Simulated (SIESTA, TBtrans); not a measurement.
# 9 atomic layers of ZnS(001), S-terminated, between Pt(100) leads (relaxed at zero bias, lead layers held): electron transport, part 2 of 3

Aim: how much does the transmission of 9 atomic layers of ZnS(001), S-terminated, between Pt(100) leads (relaxed at zero bias, lead layers held) hang on the level of theory, and what does each level cost? The current runs along the third cell vector; the first and last atoms are layers of the leads.

SIESTA 5.4.2 and TBtrans 5.4.2; PBE, numerical atomic orbitals (DZP), PseudoDojo norm-conserving files converted to PSML; other levels are named step by step (the session's first sound run).

So far. Step 2 (Relaxing the channel): The path lists 6 of the run's 7 geometries; the energy of the last one is missing from the table. From the first geometry to the last the energy changes by -0.196 eV. Step 3 (One principal layer of the lead): SIESTA lists orbital radii in bohr. The longest on the lead's atoms, 6.39 bohr, is 3.38 Å, so two such orbitals overlap up to 6.77 Å; the nearest atoms of layers two apart are 10.12 Å apart.

### Step 4. Self-consistent junction, 0 V, case PBE, DZP, periodic

This step: PBE, numerical atomic orbitals (DZP), PseudoDojo norm-conserving files converted to PSML; periodic run of the junction (SIESTA 5.4.2).

System of this step: 9 atomic layers of ZnS(001), S-terminated, between Pt(100) leads as built, then relaxed. The cell holds 35 atoms: 26 Pt, 5 S and 4 Zn. Cell: a = 3.970 Å, b = 3.970 Å, c = 37.431 Å, α = 90.0°, β = 90.0°, γ = 90.0°. Regions: left electrode layer, 8 atoms (8 Pt); scattering region, 19 atoms (10 Pt, 5 S and 4 Zn); right electrode layer, 8 atoms (8 Pt). The structure's axis is c.

The junction runs as a periodic cell, and its Hamiltonian is saved for the transmission.

Contents of DEV.fdf:

```
SystemLabel DEV
NumberOfAtoms 35
NumberOfSpecies 3
%block ChemicalSpeciesLabel
  1 78 Pt
  2 16 S
  3 30 Zn
%endblock ChemicalSpeciesLabel
LatticeConstant 1.0 Ang
%block LatticeVectors
  3.970000 0.000000 0.000000
  0.000000 3.970000 0.000000
  0.000000 0.000000 37.430606
%endblock LatticeVectors
AtomicCoordinatesFormat Ang
%block AtomicCoordinatesAndAtomicSpecies
  0.000000 0.000000 0.992500 1
  1.985000 1.985000 0.992500 1
  1.985000 0.000000 2.977500 1
  0.000000 1.985000 2.977500 1
  0.000000 0.000000 4.962500 1
  1.985000 1.985000 4.962500 1
  1.985000 0.000000 6.947500 1
  0.000000 1.985000 6.947500 1
  0.000000 0.000000 8.953090 1
  1.985000 1.985000 8.867328 1
  1.985000 -0.000000 10.836840 1
  -0.000000 1.985000 11.038326 1
  0.000000 0.000000 12.463416 2
  1.985000 -0.000000 13.777288 3
  1.985000 1.985000 15.089762 2
  -0.000000 1.985000 16.408118 3
  0.000000 0.000000 17.722965 2
  1.985000 0.000000 19.037741 3
  1.985000 1.985000 20.355769 2
  -0.000000 1.985000 21.668928 3
  -0.000000 -0.000000 22.982651 2
  1.985000 -0.000000 24.408060 1
  0.000000 1.985000 24.612738 1
  -0.000000 0.000000 26.498987 1
  1.985000 1.985000 26.586366 1
  1.985000 -0.000000 28.518259 1
  0.000000 1.985000 28.505140 1
  0.000000 0.000000 30.483106 1
  1.985000 1.985000 30.483106 1
  1.985000 0.000000 32.468106 1
  0.000000 1.985000 32.468106 1
  0.000000 0.000000 34.453106 1
  1.985000 1.985000 34.453106 1
  1.985000 0.000000 36.438106 1
  0.000000 1.985000 36.438106 1
%endblock AtomicCoordinatesAndAtomicSpecies
XC.Functional GGA
XC.Authors PBE
PAO.BasisSize DZP
PAO.EnergyShift 0.01 Ry
PAO.SplitNorm 0.15
Mesh.Cutoff 300 Ry
ElectronicTemperature 300 K
Spin non-polarized
MaxSCFIterations 200
SCF.MustConverge true
SCF.DM.Tolerance 0.0001
SCF.H.Tolerance 0.001 eV
SCF.Mixer.Method Pulay
SCF.Mixer.Weight 0.05
SCF.Mixer.History 10
WriteMullikenPop 1
%block kgrid.MonkhorstPack
  8 0 0 0.0
  0 8 0 0.0
  0 0 2 0.0
%endblock kgrid.MonkhorstPack
%block TS.Elecs
  Left
  Right
%endblock TS.Elecs
%block TS.Elec.Left
  HS ELEC.TSHS
  DM-init bulk
  chemical-potential Left
  semi-inf-direction -A3
  electrode-position 1
  bulk true
  Eta 0.0001 eV
  Out-of-core false
  tbt.Out-of-core false
%endblock TS.Elec.Left
%block TS.Elec.Right
  HS ELEC.TSHS
  DM-init bulk
  chemical-potential Right
  semi-inf-direction +A3
  electrode-position end -1
  bulk true
  Eta 0.0001 eV
  Out-of-core false
  tbt.Out-of-core false
%endblock TS.Elec.Right
%block TS.ChemPots
  Left
  Right
%endblock TS.ChemPots
%block TS.ChemPot.Left
  mu V/2
  contour.eq
    begin
      C-Left
      T-Left
    end
%endblock TS.ChemPot.Left
%block TS.Contour.C-Left
  part circle
  from -150.0 eV + V/2 to -10 kT + V/2
  points 40
  method g-legendre
%endblock TS.Contour.C-Left
%block TS.Contour.T-Left
  part tail
  from prev to inf
  points 10
  method g-fermi
%endblock TS.Contour.T-Left
%block TS.ChemPot.Right
  mu -V/2
  contour.eq
    begin
      C-Right
      T-Right
    end
%endblock TS.ChemPot.Right
%block TS.Contour.C-Right
  part circle
  from -150.0 eV - V/2 to -10 kT - V/2
  points 40
  method g-legendre
%endblock TS.Contour.C-Right
%block TS.Contour.T-Right
  part tail
  from prev to inf
  points 10
  method g-fermi
%endblock TS.Contour.T-Right
TS.Elecs.Neglect.Principal true
TS.Contours.Eq.Pole 2.5 eV
%block TS.Contours.nEq
  neq
%endblock TS.Contours.nEq
%block TS.Contour.nEq.neq
  part line
  from -|V|/2 - 5 kT to |V|/2 + 5 kT
  delta 0.02 eV
  method mid-rule
%endblock TS.Contour.nEq.neq
Diag.ParallelOverK true
SaveElectrostaticPotential true
DM.UseSaveDM true
SolutionMethod diagon
TS.HS.Save true
```

On the command line:

```console
$ OMP_NUM_THREADS=1 mpirun -n 4 siesta DEV.fdf > periodic.scf0.out
```

Output:

```text
[set-up: chosen lines alone; mixer, timer, moment and ruler lines and repeats of a warning are left out throughout]
                           *  WELCOME TO SIESTA  *
reinit: Reading from file DEV.fdf
reinit: System Label: DEV
Semicore shell(s) with  8 electrons included in the valence for Pt
Semicore shell(s) with  8 electrons included in the valence for Zn
# WARNING: This information might be incomplete!
siesta: System type = bulk
initatomlists: Number of atoms, orbitals, and projectors:     35   635   994
redata: Spin configuration                          = none
redata: Mesh Cutoff                                 =   300.0000 Ry
redata: Max. number of SCF Iter                     =      200
Total number of electrons:   578.000000
siesta: k-grid: Number of k-points = 77
Attempting to read DM from file... Failed...
InitMesh: MESH = 48 x 48 x 400 = 921600
InitMesh: Mesh cutoff (required, used) =   300.000   315.623 Ry
[...]
iscf     Eharris(eV)        E_KS(eV)     FreeEng(eV)     dDmax    Ef(eV) dHmax(eV)
   scf:    1  -116046.202872  -116417.121763  -116417.224734  1.089358  0.408592 53.337778
   scf:    2   -97968.201362  -110618.217304  -110618.325458  0.797233  0.074485506.425462
   scf:    3  -117253.187914  -116495.063280  -116495.155854  0.728149  0.053161 48.951496
   scf:    4  -116160.344856  -116434.901447  -116435.004414  0.215988 -0.153242 73.731281
   scf:    5  -116229.774693  -116423.126910  -116423.228285  0.135987 -0.219946 86.682137
   scf:    6  -116545.616393  -116545.187092  -116545.292530  0.201873 -0.420262 32.954514
   scf:    7  -116588.582776  -116591.056139  -116591.155363  0.281043 -1.151339 22.583035
   scf:    8  -116585.551981  -116596.271835  -116596.375534  0.089886 -1.357792 14.826248
   scf:    9  -116608.565691  -116604.743958  -116604.847864  0.116445 -1.714625  9.928354
   scf:   10  -116609.247749  -116607.588171  -116607.694180  0.067501 -1.821624 10.205749
   scf:   11  -116613.312267  -116610.999787  -116611.107470  0.048495 -1.871680  6.761364
   scf:   12  -116612.963443  -116612.401260  -116612.509306  0.025606 -1.853664  2.765491
   scf:   13  -116612.297188  -116612.640917  -116612.750775  0.044016 -1.907675  3.234040
   scf:   14  -116612.694378  -116612.783606  -116612.893215  0.021761 -1.889649  1.384690
   scf:   15  -116612.824334  -116612.821751  -116612.931726  0.007830 -1.909439  0.414311
   scf:   16  -116612.837622  -116612.831952  -116612.942347  0.006372 -1.925455  0.235189
   scf:   17  -116612.834448  -116612.833808  -116612.944440  0.002813 -1.932315  0.276668
   scf:   18  -116612.839206  -116612.837115  -116612.947964  0.004071 -1.939224  0.170290
   scf:   19  -116612.838048  -116612.837841  -116612.948773  0.001491 -1.942104  0.156721
   scf:   20  -116612.838271  -116612.838279  -116612.949248  0.000689 -1.943463  0.102529
   scf:   21  -116612.839399  -116612.839115  -116612.950339  0.004831 -1.954757  0.080973
   scf:   22  -116612.839191  -116612.839200  -116612.950517  0.001643 -1.958926  0.047666
   scf:   23  -116612.839005  -116612.839143  -116612.950542  0.001187 -1.962399  0.072386
   scf:   24  -116612.839045  -116612.839187  -116612.950629  0.001322 -1.964852  0.044124
   scf:   25  -116612.839173  -116612.839203  -116612.950675  0.000554 -1.966209  0.020207
   scf:   26  -116612.839202  -116612.839215  -116612.950699  0.000380 -1.966575  0.029570
   scf:   27  -116612.839238  -116612.839230  -116612.950733  0.000366 -1.967346  0.019549
   scf:   28  -116612.839280  -116612.839259  -116612.950790  0.000600 -1.968390  0.010832
   scf:   29  -116612.839234  -116612.839253  -116612.950788  0.000181 -1.968733  0.028048
   scf:   30  -116612.839289  -116612.839280  -116612.950821  0.000191 -1.968955  0.008687
   scf:   31  -116612.839298  -116612.839295  -116612.950835  0.000324 -1.969050  0.015693
   scf:   32  -116612.839295  -116612.839297  -116612.950840  0.000067 -1.969148  0.007137
   scf:   33  -116612.839296  -116612.839296  -116612.950840  0.000049 -1.969275  0.005492
   scf:   34  -116612.839295  -116612.839296  -116612.950842  0.000052 -1.969466  0.001859
   scf:   35  -116612.839300  -116612.839298  -116612.950842  0.000027 -1.969416  0.001961
   scf:   36  -116612.839300  -116612.839299  -116612.950842  0.000015 -1.969423  0.001123
   scf:   37  -116612.839308  -116612.839303  -116612.950843  0.000069 -1.969433  0.000925
SCF Convergence by DM+H criterion
max |DM_out - DM_in|         :     0.0000694758
max |H_out - H_in|      (eV) :     0.0009250110
SCF cycle converged after 37 iterations
[...]
siesta: E_KS(eV) =          -116612.8393
[...]
Max    0.322260    constrained
[...]
siesta: Final energy (eV):
siesta:  Band Struct. =  -18913.065047
siesta:       Kinetic =   36966.959754
siesta:       Hartree =  107979.234289
siesta:         Edftu =       0.000000
siesta:       Eso     =       0.000000
siesta:    Ext. field =       0.000000
siesta:         Exch. =  -18500.111904
siesta:         Corr. =   -1186.726545
siesta:     Bulk bias =       0.000000
siesta:   Exch.-corr. =  -19686.838449
siesta:  Ion-electron = -256615.260784
siesta:       Ion-ion =   14743.065887
siesta:       Ekinion =       0.000000
siesta: D3 dispersion =       0.000000
siesta:         Total = -116612.839303
siesta:         Fermi =      -1.969433
[...]
WARNING: BASIS_ENTHALPY and BASIS_HARRIS_ENTHALPY files are deprecated. They will be removed in future releases.
[...]
Job completed
Job completed
```

Run time: 9.4 min. Hardware: 4 MPI ranks of Intel Xeon Platinum 8559C (Emerald Rapids), shared host; peak memory 1.4 GiB.

This step gave:

```
free energy  : -116612.9508 eV
Fermi energy : -1.969 eV
orbitals     : 635
lead step    : -0.01315 eV
```

This run is periodic; the leads' self-energies come in only at the next step. Counted from each run's Fermi level, the end layer's on-site energies lie 0.013 eV from those of the bulk electrode, a small step on average.

### Step 5. Transmission at zero bias, case PBE, DZP, periodic

This step: PBE, numerical atomic orbitals (DZP), PseudoDojo norm-conserving files converted to PSML; Hamiltonian of the periodic cell between leads' self-energies (TBtrans 5.4.2).

With the Hamiltonian fixed, the transmission follows on an energy grid along the real axis; no further self-consistency is needed.

Contents of TBT.fdf:

```
TS.Voltage 0 eV
TBT.HS DEV.TSHS
%block TBT.k
  14 0 0 0.0
  0 14 0 0.0
  0 0 1 0.0
%endblock TBT.k
%block TBT.Contour.line
  from -1.02 eV to 1.02 eV
  delta 0.04 eV
  method mid-rule
%endblock TBT.Contour.line
TBT.T.Bulk true
TBT.DOS.Gf true
TBT.T.Eig 0
TBT.Elecs.Eta 0.0001 eV
%include DEV.fdf
```

On the command line:

```console
$ OMP_NUM_THREADS=1 mpirun -n 4 tbtrans TBT.fdf > periodic.tbt0.out
```

Output:

```text
[set-up: chosen lines alone; mixer, timer, moment and ruler lines and repeats of a warning are left out throughout]
                           *  WELCOME TO TBtrans  *
reinit: Reading from file TBT.fdf
reinit: System Label: DEV
tbt: Number of transport k-points = 100
tbt: Electronic temperature (reference)             =  300.0000 K
tbt: No applied bias
tbt:           >> Electrodes <<
tbt: >> Left
tbt:   Chemical shift                               =    0.000000 eV
tbt:   Electronic temperature                       =  300.000000 K
tbt:   Electrode self-energy imaginary Eta          =  0.1000E-03 eV
tbt: >> Right
tbt:   Chemical shift                               =    0.000000 eV
tbt:   Electronic temperature                       =  300.000000 K
tbt:   Electrode self-energy imaginary Eta          =  0.1000E-03 eV
ts:              >> TBtrans contour <<
 Left principal cell is perfect!
 Right principal cell is perfect!
Region (19): [A]-device
  [ 9 -- 27 ]
  [ 1 -- 8 ]
  [ 9 -- 14 ]
  [ 28 -- 35 ]
  [ 21 -- 27 ]
Region (4): [TRI] device region
tbt: [memory] sum of electrode and sparse: 12.197 MB
tbt: Estimated file size of DEV.TBT.nc: 12.422 MB
[...]
Currents (ensure entire Fermi function window):
Left -> Right, V [V] / I [A]:  0.00000     V /  0.00000     A
Left -> Right, V [V] / P [W]:  0.00000     V /  0.00000     W
```

Elapsed: 6.6 min, on 4 MPI ranks; peak memory 0.25 GiB.

Numbers from this step:

```
transmission at the Fermi level : 0.008125
open channels of the lead       : 4.118
conductance                     : 0.009748 G₀
conductance per area            : 4.79e12 S/m²
```

One spin. Transmission against energy, zero at the Fermi level:

| energy (eV) | transmission |
| --- | --- |
| -1.000 | 0.00352 |
| -0.920 | 0.00347 |
| -0.800 | 0.00339 |
| -0.720 | 0.00382 |
| -0.600 | 0.00362 |
| -0.520 | 0.00372 |
| -0.440 | 0.00396 |
| -0.320 | 0.00468 |
| -0.240 | 0.00533 |
| -0.160 | 0.00663 |
| -0.080 | 0.0126 |
| -0.040 | 0.00754 |
| 0.000 | 0.00813 |
| 0.040 | 0.0104 |
| 0.160 | 0.0214 |
| 0.240 | 0.0253 |
| 0.320 | 0.0181 |
| 0.440 | 0.0242 |
| 0.520 | 0.00993 |
| 0.600 | 0.0105 |
| 0.720 | 0.0136 |
| 0.800 | 0.0177 |
| 0.920 | 0.0269 |
| 1.000 | 0.0345 |

At the mean Fermi level; k in fractions of b1, b2. Transmission by k, the first 40 of 100 rows:

| k1 | k2 | weight | t |
| --- | --- | --- | --- |
| -0.4286 | 0 | 0.0102 | 0.001925 |
| -0.3571 | 0 | 0.0102 | 0.002769 |
| -0.2857 | 0 | 0.0102 | 0.002445 |
| -0.2143 | 0 | 0.0102 | 0.007267 |
| -0.1429 | 0 | 0.0102 | 0.1072 |
| -0.07143 | 0 | 0.0102 | 0.1083 |
| 0 | 0 | 0.005102 | 0.09205 |
| 0.5 | 0 | 0.005102 | 0.001683 |
| -0.4286 | 0.07143 | 0.0102 | 0.002092 |
| -0.3571 | 0.07143 | 0.0102 | 0.003936 |
| -0.2857 | 0.07143 | 0.0102 | 0.002633 |
| -0.2143 | 0.07143 | 0.0102 | 0.01198 |
| -0.1429 | 0.07143 | 0.0102 | 0.005276 |
| -0.07143 | 0.07143 | 0.0102 | 0.03885 |
| 0 | 0.07143 | 0.0102 | 0.1085 |
| 0.07143 | 0.07143 | 0.0102 | 0.03885 |
| 0.1429 | 0.07143 | 0.0102 | 0.005276 |
| 0.2143 | 0.07143 | 0.0102 | 0.01198 |
| 0.2857 | 0.07143 | 0.0102 | 0.002633 |
| 0.3571 | 0.07143 | 0.0102 | 0.003936 |
| 0.4286 | 0.07143 | 0.0102 | 0.002092 |
| 0.5 | 0.07143 | 0.0102 | 0.001448 |
| -0.4286 | 0.1429 | 0.0102 | 8.48e-4 |
| -0.3571 | 0.1429 | 0.0102 | 3.49e-4 |
| -0.2857 | 0.1429 | 0.0102 | 0.001194 |
| -0.2143 | 0.1429 | 0.0102 | 0.001023 |
| -0.1429 | 0.1429 | 0.0102 | 0.01752 |
| -0.07143 | 0.1429 | 0.0102 | 0.005249 |
| 0 | 0.1429 | 0.0102 | 0.1004 |
| 0.07143 | 0.1429 | 0.0102 | 0.005249 |
| 0.1429 | 0.1429 | 0.0102 | 0.01752 |
| 0.2143 | 0.1429 | 0.0102 | 0.001023 |
| 0.2857 | 0.1429 | 0.0102 | 0.001194 |
| 0.3571 | 0.1429 | 0.0102 | 3.49e-4 |
| 0.4286 | 0.1429 | 0.0102 | 8.48e-4 |
| 0.5 | 0.1429 | 0.0102 | 6.06e-4 |
| -0.4286 | 0.2143 | 0.0102 | 4.04e-5 |
| -0.3571 | 0.2143 | 0.0102 | 2.85e-4 |
| -0.2857 | 0.2143 | 0.0102 | 0.001168 |
| -0.2143 | 0.2143 | 0.0102 | 0.002386 |

Mulliken DOS an atom, one spin over height of the atomic layer and energy from the Fermi level.

Ten even steps from '0' (0.00 states/eV) to '9' (1.16 states/eV), each cell a mean:
```
11000000000111
11000000000111
11000000000111
11000000000111
11100000001111
12200000002211
22100000001221
43200000002333
54200000002445
75200000002567
85200000002578
86200000002689
96100000002689
96100000001689
75100000001577
75100000001566
64100000001465
64100000001466
64100000001455
54100000001454
55100000001454
55100000001554
```
Columns: height of the atomic layer (Å) from 8.91 to 28.5 (not evenly spaced); rows upwards: energy from the Fermi level (eV) from -1 to 1.

One spin. Open channels of the lead against energy, zero at the Fermi level:

energy (eV), open channels of the lead and a bar from the least value:
```
   -1.000       3.94 #####################
   -0.920       3.94 #####################
   -0.880       3.98 #####################
   -0.800       3.92 #####################
   -0.720       4.00 #####################
   -0.640       4.12 ######################
   -0.600       4.26 ########################
   -0.520       4.26 ########################
   -0.440       4.26 ########################
   -0.360       4.38 #########################
   -0.320       4.53 ##########################
   -0.240       4.79 ############################
   -0.160       4.99 ##############################
   -0.120       4.89 #############################
   -0.040       4.44 #########################
    0.000       4.12 ######################
    0.040       3.74 ###################
    0.120       3.07 #############
    0.160       2.80 ###########
    0.240       2.45 ########
    0.320       2.37 #######
    0.360       1.88 ###
    0.440       1.87 ###
    0.520       1.58 
    0.600       1.62 
    0.640       1.70 #
    0.720       1.78 ##
    0.800       1.70 #
    0.880       1.70 #
    0.920       1.70 #
    1.000       1.70 #
```

One spin; device region. The density of states, device by energy, zero at the Fermi level; read off at these points:

| energy (eV) | density of states, device (states/eV) |
| --- | --- |
| -1.000 | 6.49 |
| -0.920 | 7.05 |
| -0.800 | 6.11 |
| -0.720 | 6.30 |
| -0.600 | 7.02 |
| -0.520 | 7.04 |
| -0.440 | 7.30 |
| -0.320 | 8.38 |
| -0.240 | 10.1 |
| -0.200 | 10.4 |
| -0.160 | 10.4 |
| -0.040 | 9.32 |
| 0.000 | 10.5 |
| 0.040 | 8.74 |
| 0.160 | 7.52 |
| 0.240 | 6.68 |
| 0.320 | 5.55 |
| 0.440 | 3.21 |
| 0.520 | 3.03 |
| 0.600 | 2.09 |
| 0.720 | 2.18 |
| 0.800 | 1.76 |
| 0.920 | 1.68 |
| 1.000 | 1.66 |

The conductance is 0.00975 G0. That is a thermal mean; T at the Fermi level itself gives 0.00813 G0, and T(E) is not smooth near it. By hand: With G0 = 2e²/h = 77.48 µS, G = 0.00975 × 77.48 µS = 0.755 µS, a resistance of 1.32 MΩ a cell. Per area that is a resistance of 0.209 Ω µm². The largest transmission lies at k = (0.00, 0.07), 0.11.

(Part 2 of 3 ends here.)

[Logs are printed without paths, hosts, clocks, repeated set-up lines and the standing remarks that a program may print on its own settings, such as how far it seeks lower states.]

[Hosts, paths, dates, database ids (printed as entryN), source tags and the programs' standing remarks are cut or masked in the printed files.]

[The hand estimate by Mott's formula is printed only where it lies within 25 % of the full integral.]
